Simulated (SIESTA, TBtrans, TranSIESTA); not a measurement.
# Ca(111) with the stacking steps -: electron transport

Aim: how much does the transmission of Ca(111) with the stacking steps - hang on the level of theory, and what does each level cost? The current runs along the third cell vector; the first and last atoms are layers of the leads.

Calculated with SIESTA 5.4.2, TranSIESTA 5.4.2 and TBtrans 5.4.2; PBE, numerical atomic orbitals (DZP), PseudoDojo norm-conserving files converted to PSML; other levels are named step by step, in the first sound run; inputs show where later runs differ.

Report form: the programs' logs are mostly left out.

## (1) Set-up

The cell holds 14 atoms: 14 Ca. Cell: a = 3.903 Å, b = 3.903 Å, c = 44.618 Å, α = 90.0°, β = 90.0°, γ = 60.0°. Regions: left electrode layer, 3 atoms (3 Ca); scattering region, 8 atoms (8 Ca); right electrode layer, 3 atoms (3 Ca). The structure's axis is c.

As a file:

```xyz
14
Lattice="3.9032 0.0000 0.0000 1.9516 3.3803 0.0000 0.0000 0.0000 44.6176" Properties=species:S:1:pos:R:3 pbc="T T T"
Ca    0.0000    0.0000    1.5935
Ca    1.9516    1.1268    4.7805
Ca    3.9032    2.2535    7.9674
Ca    0.0000    0.0000   11.1544
Ca    1.9516    1.1268   14.3414
Ca    3.9032    2.2535   17.5284
Ca    1.9516    1.1268   20.7153
Ca    3.9032    2.2535   23.9023
Ca    0.0000    0.0000   27.0893
Ca    1.9516    1.1268   30.2762
Ca    3.9032    2.2535   33.4632
Ca    0.0000    0.0000   36.6502
Ca    1.9516    1.1268   39.8372
Ca    3.9032    2.2535   43.0241
```

## (2) Bulk run of the lead

First the electrode alone: a periodic run of one principal layer, saved for the self-energies. Its Fermi level is the reference for all that follows.

ELEC.fdf

```
SystemLabel ELEC
NumberOfAtoms 3
NumberOfSpecies 1
%block ChemicalSpeciesLabel
  1 20 Ca
%endblock ChemicalSpeciesLabel
LatticeConstant 1.0 Ang
%block LatticeVectors
  3.903229 0.000000 0.000000
  1.951615 3.380296 0.000000
  0.000000 0.000000 9.560920
%endblock LatticeVectors
AtomicCoordinatesFormat Ang
%block AtomicCoordinatesAndAtomicSpecies
  0.000000 0.000000 1.593487 1
  1.951615 1.126765 4.780460 1
  3.903229 2.253531 7.967434 1
%endblock AtomicCoordinatesAndAtomicSpecies
XC.Functional GGA
XC.Authors PBE
PAO.BasisSize DZP
PAO.EnergyShift 0.01 Ry
PAO.SplitNorm 0.15
Mesh.Cutoff 300 Ry
ElectronicTemperature 300 K
Spin non-polarized
MaxSCFIterations 200
SCF.MustConverge true
SCF.DM.Tolerance 0.0001
SCF.H.Tolerance 0.001 eV
SCF.Mixer.Method Pulay
SCF.Mixer.Weight 0.05
SCF.Mixer.History 10
WriteMullikenPop 1
%block kgrid.MonkhorstPack
  8 0 0 0.0
  0 8 0 0.0
  0 0 10 0.0
%endblock kgrid.MonkhorstPack
Diag.ParallelOverK true
TS.HS.Save true
TS.DE.Save true
```

Run with:

```console
OMP_NUM_THREADS=1 mpirun -n 4 siesta ELEC.fdf > dzp.lead.out
```

It took 2.2 s on 4 MPI ranks of Arm Neoverse V2, shared host; peak memory 0.66 GiB.

This step gave:

- free energy: -3156.2976 eV
- Fermi energy: -3.110 eV
- orbitals: 27
- largest coupling past the next principal layer: 0 eV

SIESTA lists orbital radii in bohr. The longest on the lead's atoms, 8.41 bohr, is 4.45 Å, so two such orbitals overlap up to 8.90 Å; the nearest atoms of layers two apart are 12.95 Å apart. The projectors of the pseudopotentials let the Hamiltonian reach a little farther than the overlap.

A principal layer may touch only the next one. The stored Hamiltonian has no element past the next layer.

## (3) Self-consistent junction, 0 V, case PBE, DZP

This step: PBE, numerical atomic orbitals (DZP), PseudoDojo norm-conserving files converted to PSML; open system by non-equilibrium Green functions (TranSIESTA 5.4.2).

Now the junction itself. A periodic cycle gives a start, then the density is found from Green functions with open boundaries, summed on a complex contour that starts below the deepest valence shell.

DEV.fdf

```
SystemLabel DEV
NumberOfAtoms 14
NumberOfSpecies 1
%block ChemicalSpeciesLabel
  1 20 Ca
%endblock ChemicalSpeciesLabel
LatticeConstant 1.0 Ang
%block LatticeVectors
  3.903229 0.000000 0.000000
  1.951615 3.380296 0.000000
  0.000000 0.000000 44.617629
%endblock LatticeVectors
AtomicCoordinatesFormat Ang
%block AtomicCoordinatesAndAtomicSpecies
  0.000000 0.000000 1.593487 1
  1.951615 1.126765 4.780460 1
  3.903229 2.253531 7.967434 1
  0.000000 0.000000 11.154407 1
  1.951615 1.126765 14.341381 1
  3.903229 2.253531 17.528354 1
  1.951615 1.126765 20.715328 1
  3.903229 2.253531 23.902301 1
  0.000000 0.000000 27.089275 1
  1.951615 1.126765 30.276248 1
  3.903229 2.253531 33.463222 1
  0.000000 0.000000 36.650195 1
  1.951615 1.126765 39.837169 1
  3.903229 2.253531 43.024142 1
%endblock AtomicCoordinatesAndAtomicSpecies
XC.Functional GGA
XC.Authors PBE
PAO.BasisSize DZP
PAO.EnergyShift 0.01 Ry
PAO.SplitNorm 0.15
Mesh.Cutoff 300 Ry
ElectronicTemperature 300 K
Spin non-polarized
MaxSCFIterations 200
SCF.MustConverge true
SCF.DM.Tolerance 0.002
SCF.H.Tolerance 0.03 eV
TS.SCF.DM.Tolerance 0.0001
TS.SCF.H.Tolerance 2.205e-04 Ry
SCF.Mixer.Method Pulay
SCF.Mixer.Weight 0.05
SCF.Mixer.History 10
WriteMullikenPop 1
%block kgrid.MonkhorstPack
  8 0 0 0.0
  0 8 0 0.0
  0 0 2 0.0
%endblock kgrid.MonkhorstPack
%block TS.Elecs
  Left
  Right
%endblock TS.Elecs
%block TS.Elec.Left
  HS ELEC.TSHS
  DM-init bulk
  chemical-potential Left
  semi-inf-direction -A3
  electrode-position 1
  bulk true
  Eta 0.0001 eV
  Out-of-core true
  tbt.Out-of-core false
%endblock TS.Elec.Left
%block TS.Elec.Right
  HS ELEC.TSHS
  DM-init bulk
  chemical-potential Right
  semi-inf-direction +A3
  electrode-position end -1
  bulk true
  Eta 0.0001 eV
  Out-of-core true
  tbt.Out-of-core false
%endblock TS.Elec.Right
%block TS.ChemPots
  Left
  Right
%endblock TS.ChemPots
%block TS.ChemPot.Left
  mu V/2
  contour.eq
    begin
      C-Left
      T-Left
    end
%endblock TS.ChemPot.Left
%block TS.Contour.C-Left
  part circle
  from -70.0 eV + V/2 to -10 kT + V/2
  points 40
  method g-legendre
%endblock TS.Contour.C-Left
%block TS.Contour.T-Left
  part tail
  from prev to inf
  points 10
  method g-fermi
%endblock TS.Contour.T-Left
%block TS.ChemPot.Right
  mu -V/2
  contour.eq
    begin
      C-Right
      T-Right
    end
%endblock TS.ChemPot.Right
%block TS.Contour.C-Right
  part circle
  from -70.0 eV - V/2 to -10 kT - V/2
  points 40
  method g-legendre
%endblock TS.Contour.C-Right
%block TS.Contour.T-Right
  part tail
  from prev to inf
  points 10
  method g-fermi
%endblock TS.Contour.T-Right
TS.Elecs.Neglect.Principal true
TS.Contours.Eq.Pole 2.5 eV
%block TS.Contours.nEq
  neq
%endblock TS.Contours.nEq
%block TS.Contour.nEq.neq
  part line
  from -|V|/2 - 5 kT to |V|/2 + 5 kT
  delta 0.02 eV
  method mid-rule
%endblock TS.Contour.nEq.neq
Diag.ParallelOverK true
SaveElectrostaticPotential true
DM.UseSaveDM true
SolutionMethod transiesta
TS.Voltage 0 eV
TS.SCF.dQ.Converge false
TS.Contours.nEq.Eta 0.005 eV
```

Run with:

```console
OMP_NUM_THREADS=1 mpirun -n 4 siesta DEV.fdf > dzp.scf0.out
```

It took 19 s on 4 MPI ranks; peak memory 0.83 GiB.

This step gave:

```yaml
orbitals: 126
excess_charge_of_the_open_region: 5.91e-4 e
```

The open region is not held to a fixed charge; it ends 5.9e-4 electron over neutrality, which is small.

## (4) Transmission at zero bias, case PBE, DZP

This step: PBE, numerical atomic orbitals (DZP), PseudoDojo norm-conserving files converted to PSML; open system by non-equilibrium Green functions (TBtrans 5.4.2).

With the Hamiltonian fixed, the transmission follows on an energy grid along the real axis; no further self-consistency is needed.

TBT.fdf

```
TS.Voltage 0 eV
%block TBT.k
  14 0 0 0.0
  0 14 0 0.0
  0 0 1 0.0
%endblock TBT.k
%block TBT.Contour.line
  from -1.02 eV to 1.02 eV
  delta 0.04 eV
  method mid-rule
%endblock TBT.Contour.line
TBT.T.Bulk true
TBT.DOS.Gf true
TBT.T.Eig 0
TBT.Elecs.Eta 0.0001 eV
%include DEV.fdf
```

Run with:

```console
OMP_NUM_THREADS=1 mpirun -n 4 tbtrans TBT.fdf > dzp.tbt0.out
```

It took 5.4 s on 4 MPI ranks; peak memory 0.17 GiB.

This step gave:

```
transmission at the Fermi level : 1.146
open channels of the lead       : 1.198
conductance                     : 1.152 G₀
conductance per area            : 6.76e14 S/m²
```

One spin. The transmission by energy, zero at the Fermi level:

energy (eV), transmission and a bar from the least value:
```
   -1.000       0.99 ##########
   -0.960       0.99 ##########
   -0.880       1.01 ############
   -0.840       1.07 ################
   -0.800       0.95 #######
   -0.720       1.04 ##############
   -0.680       1.07 ################
   -0.640       1.07 ################
   -0.600       1.12 #####################
   -0.560       1.07 ################
   -0.520       1.07 ################
   -0.440       1.09 ##################
   -0.400       1.09 ##################
   -0.360       1.11 ###################
   -0.280       1.06 ################
   -0.240       1.07 ################
   -0.200       1.08 #################
   -0.120       1.10 ###################
   -0.080       1.10 ###################
   -0.040       1.14 ######################
    0.000       1.15 ######################
    0.040       1.21 ###########################
    0.080       1.14 ######################
    0.120       1.12 ####################
    0.200       1.04 ##############
    0.240       1.04 ##############
    0.280       1.01 ############
    0.360       0.98 #########
    0.400       0.92 #####
    0.440       0.97 ########
    0.520       0.87 
    0.560       0.96 #######
    0.640       1.03 #############
    0.680       1.06 ###############
    0.720       1.17 #########################
    0.800       1.17 #########################
    0.840       1.17 ########################
    0.880       1.22 ############################
    0.920       1.24 ##############################
    0.960       1.23 ##############################
    1.000       1.23 #############################
```

At the mean Fermi level; k in fractions of b1, b2. Transmission by k, the first 40 of 100 rows:

```
      k1         k2    weight        t
 -0.4286   2.29e-17    0.0102    1.873
 -0.3571   9.60e-18    0.0102   0.9997
 -0.2857   1.05e-17    0.0102  1.23e-7
 -0.2143   1.15e-17    0.0102   0.9999
 -0.1429   5.26e-18    0.0102   0.9999
-0.07143   2.63e-18    0.0102   0.9999
       0          0  0.005102   0.9999
     0.5  -1.49e-17  0.005102    1.798
 -0.4286    0.07143    0.0102    1.858
 -0.3571    0.07143    0.0102   0.9858
 -0.2857    0.07143    0.0102   0.9999
 -0.2143    0.07143    0.0102  6.03e-6
 -0.1429    0.07143    0.0102   0.9999
-0.07143    0.07143    0.0102   0.9999
       0    0.07143    0.0102   0.9999
 0.07143    0.07143    0.0102   0.9999
  0.1429    0.07143    0.0102   0.9999
  0.2143    0.07143    0.0102   0.9999
  0.2857    0.07143    0.0102  6.02e-6
  0.3571    0.07143    0.0102   0.9999
  0.4286    0.07143    0.0102   0.9858
     0.5    0.07143    0.0102    1.858
 -0.4286     0.1429    0.0102    1.888
 -0.3571     0.1429    0.0102    1.846
 -0.2857     0.1429    0.0102   0.9979
 -0.2143     0.1429    0.0102   0.9998
 -0.1429     0.1429    0.0102   0.9984
-0.07143     0.1429    0.0102   0.9999
       0     0.1429    0.0102   0.9999
 0.07143     0.1429    0.0102   0.9999
  0.1429     0.1429    0.0102   0.9999
  0.2143     0.1429    0.0102   0.9999
  0.2857     0.1429    0.0102   0.9984
  0.3571     0.1429    0.0102   0.9998
  0.4286     0.1429    0.0102   0.9979
     0.5     0.1429    0.0102    1.846
 -0.4286     0.2143    0.0102    1.869
 -0.3571     0.2143    0.0102    1.869
 -0.2857     0.2143    0.0102   0.9944
 -0.2143     0.2143    0.0102   0.9974
```

Mulliken DOS an atom, one spin over height of the atomic layer and energy from the Fermi level.

Values in states/eV, 22 rows by 8 columns, each cell a mean:
```
0.41 0.32 0.31 0.31 0.32 0.34 0.34 0.41
0.44 0.34 0.32 0.32 0.34 0.39 0.43 0.49
0.38 0.30 0.29 0.29 0.30 0.32 0.31 0.37
0.72 0.62 0.61 0.61 0.62 0.63 0.59 0.64
0.40 0.36 0.36 0.36 0.36 0.36 0.38 0.42
0.75 0.65 0.65 0.66 0.65 0.63 0.56 0.57
0.38 0.30 0.31 0.31 0.30 0.33 0.32 0.39
0.32 0.30 0.32 0.32 0.30 0.29 0.28 0.30
0.36 0.32 0.35 0.35 0.32 0.33 0.34 0.37
0.34 0.33 0.34 0.35 0.33 0.32 0.31 0.34
0.35 0.31 0.31 0.31 0.31 0.32 0.32 0.35
0.33 0.29 0.29 0.29 0.29 0.31 0.31 0.32
0.33 0.30 0.30 0.30 0.30 0.32 0.34 0.35
0.33 0.32 0.33 0.33 0.32 0.32 0.31 0.31
0.31 0.29 0.30 0.30 0.29 0.30 0.31 0.32
0.33 0.33 0.34 0.34 0.33 0.32 0.31 0.33
0.30 0.30 0.29 0.29 0.29 0.31 0.32 0.32
0.31 0.31 0.30 0.30 0.30 0.31 0.32 0.31
0.27 0.26 0.26 0.26 0.26 0.26 0.26 0.27
0.27 0.27 0.27 0.27 0.26 0.27 0.27 0.27
0.26 0.26 0.26 0.26 0.26 0.26 0.26 0.26
0.25 0.25 0.25 0.25 0.25 0.25 0.25 0.25
```
Columns: height of the atomic layer (Å) from 11.2 to 33.5; rows upwards: energy from the Fermi level (eV) from -1 to 1.

One spin. Open channels of the lead against energy, zero at the Fermi level:

```
energy (eV)  open channels of the lead
     -1.000                      0.994
     -0.920                      0.984
     -0.800                      0.955
     -0.720                       1.05
     -0.600                       1.14
     -0.520                       1.08
     -0.440                       1.11
     -0.320                       1.08
     -0.240                       1.11
     -0.160                       1.17
     -0.040                       1.20
      0.000                       1.20
      0.040                       1.26
      0.160                       1.12
      0.240                       1.12
      0.320                       1.06
      0.440                       1.15
      0.520                      0.984
      0.600                       1.11
      0.720                       1.35
      0.800                       1.29
      0.920                       1.41
      1.000                       1.29
```

One spin; device region. Table of density of states, device by energy, zero at the Fermi level; read off at these points:

```
energy (eV)  density of states, device (states/eV)
     -1.000                                   2.10
     -0.920                                   1.91
     -0.880                                   1.91
     -0.800                                   1.93
     -0.720                                   2.08
     -0.640                                   2.04
     -0.600                                   2.82
     -0.520                                   2.36
     -0.440                                   2.78
     -0.360                                   2.46
     -0.320                                   2.27
     -0.240                                   2.64
     -0.160                                   2.67
     -0.120                                   2.47
     -0.040                                   2.50
      0.000                                   2.46
      0.040                                   2.76
      0.120                                   2.51
      0.160                                   2.85
      0.240                                   2.86
      0.320                                   2.40
      0.360                                   2.31
      0.440                                   3.29
      0.520                                   8.01
      0.600                                   2.69
      0.640                                   2.52
      0.680                                   7.83
      0.720                                   3.03
      0.800                                   2.51
      0.880                                   3.35
      0.920                                   3.04
      1.000                                   2.73
```

The conductance is 1.15 G0. By hand: With G0 = 2e²/h = 77.48 µS, G = 1.15 × 77.48 µS = 89.2 µS, a resistance of 11.2 kΩ a cell. Per area that is a resistance of 0.00148 Ω µm², or 0.0665 fΩ m² once the contact resistance of the lead's 1.206 channels (thermal mean) is taken off.

## (5) The junction at zero bias

This step: PBE, numerical atomic orbitals (DZ), PseudoDojo norm-conserving files converted to PSML; open system by non-equilibrium Green functions (TranSIESTA 5.4.2).

Changed here: basis DZ. A smaller basis is cheaper as a rule and a larger one more complete; the conductance shows what that is worth. The electrode was run again at this level first.

Changes to DEV.fdf since step 3:

```diff
@@ -31,3 +31,3 @@
 XC.Authors PBE
-PAO.BasisSize DZP
+PAO.BasisSize DZ
 PAO.EnergyShift 0.01 Ry
```

Run with:

```console
OMP_NUM_THREADS=1 mpirun -n 4 siesta DEV.fdf > dz.scf0.out
```

Run time: 6.5 s. Hardware: 4 MPI ranks; peak memory 0.74 GiB.

The run finished with changed settings (basis = "DZ"); it serves as a test.

At this level the lead has no channel at the Fermi level, though it is a metal at the first level: this basis is too small to describe it, and what T shows is the broadening's floor.

Side by side:

```
                            quantity  this run  sound run  difference
                            orbitals        84        126         -42
excess charge of the open region (e)   0.00988   5.910e-4     0.00929
```

## (6) Transmission at zero bias

This step: PBE, numerical atomic orbitals (DZ), PseudoDojo norm-conserving files converted to PSML; open system by non-equilibrium Green functions (TBtrans 5.4.2).

TBT.fdf is that of step 4.

Run with:

```console
OMP_NUM_THREADS=1 mpirun -n 4 tbtrans TBT.fdf > dz.tbt0.out
```

Wall time 1.6 s (4 MPI ranks); peak memory 0.17 GiB.

The run finished with changed settings (basis = "DZ"); it serves as a test.

At this level the lead has no channel at the Fermi level, though it is a metal at the first level: this basis is too small to describe it, and what T shows is the broadening's floor.

## (7) The junction at zero bias, case basis TZP, energy shift 0.002 Ry

This step: PBE, numerical atomic orbitals (TZP), PseudoDojo norm-conserving files converted to PSML; open system by non-equilibrium Green functions (TranSIESTA 5.4.2).

Changed here: basis TZP, energy shift 0.002 Ry. A smaller basis is cheaper as a rule and a larger one more complete; the conductance shows what that is worth. The electrode was run again at this level first.

Changes to DEV.fdf since step 5:

```diff
@@ -31,4 +31,4 @@
 XC.Authors PBE
-PAO.BasisSize DZ
-PAO.EnergyShift 0.01 Ry
+PAO.BasisSize TZP
+PAO.EnergyShift 0.002 Ry
 PAO.SplitNorm 0.15
```

Run with:

```console
OMP_NUM_THREADS=1 mpirun -n 4 siesta DEV.fdf > long.scf0.out
```

Run time: 41 s. Hardware: 4 MPI ranks; peak memory 1 GiB.

The open region is not held to a fixed charge; it ends 7.3e-4 electron over neutrality, which is small.

## (8) T(E) at 0 V, case basis TZP, energy shift 0.002 Ry

This step: PBE, numerical atomic orbitals (TZP), PseudoDojo norm-conserving files converted to PSML; open system by non-equilibrium Green functions (TBtrans 5.4.2).

TBT.fdf is that of step 6.

Run with:

```console
OMP_NUM_THREADS=1 mpirun -n 4 tbtrans TBT.fdf > long.tbt0.out
```

Wall time 6.9 s (4 MPI ranks); peak memory 0.18 GiB.

One spin. Transmission against energy, zero at the Fermi level:

```
energy (eV)  transmission
     -1.000         0.961
     -0.960         0.975
     -0.880          1.01
     -0.840          1.05
     -0.800          1.07
     -0.720          1.08
     -0.680          1.08
     -0.640          1.07
     -0.560          1.06
     -0.520          1.07
     -0.440          1.09
     -0.400          1.12
     -0.360          1.12
     -0.280          1.12
     -0.240          1.08
     -0.200          1.08
     -0.120          1.14
     -0.080          1.11
     -0.040          1.11
      0.000          1.16
      0.040          1.16
      0.080          1.22
      0.120          1.15
      0.200          1.16
      0.240          1.06
      0.280          1.06
      0.360          1.02
      0.400          1.05
      0.440          1.01
      0.520          1.08
      0.560          1.05
      0.640          1.08
      0.680          1.12
      0.720          1.25
      0.760          1.29
      0.800          1.28
      0.840          1.22
      0.880          1.20
      0.960          1.25
      1.000          1.26
```

The conductance is 1.15 G0, within 0.5 % of that of the case PBE, DZP. Per area that is a resistance of 0.00148 Ω µm², or 0.0445 fΩ m² once the contact resistance of the lead's 1.184 channels (thermal mean) is taken off.

## (9) The junction at zero bias, case basis TZP

This step: PBE, numerical atomic orbitals (TZP), PseudoDojo norm-conserving files converted to PSML; open system by non-equilibrium Green functions (TranSIESTA 5.4.2).

Changed here: basis TZP. A smaller basis is cheaper as a rule and a larger one more complete; the conductance shows what that is worth. The electrode was run again at this level first.

Changes to DEV.fdf since step 7:

```diff
@@ -32,3 +32,3 @@
 PAO.BasisSize TZP
-PAO.EnergyShift 0.002 Ry
+PAO.EnergyShift 0.01 Ry
 PAO.SplitNorm 0.15
```

Run with:

```console
OMP_NUM_THREADS=1 mpirun -n 4 siesta DEV.fdf > tzp.scf0.out
```

The job ended after 21 s (4 MPI ranks; peak memory 0.85 GiB).

The open region is not held to a fixed charge; it ends 8.6e-4 electron over neutrality, which is small.

(Part 1 of 2 ends here.)

[Logs are printed without paths, hosts, clocks, repeated set-up lines and the standing remarks that a program may print on its own settings, such as how far it seeks lower states.]

[Hosts, paths, dates, database ids (printed as entryN), source tags and the programs' standing remarks are cut or masked in the printed files.]
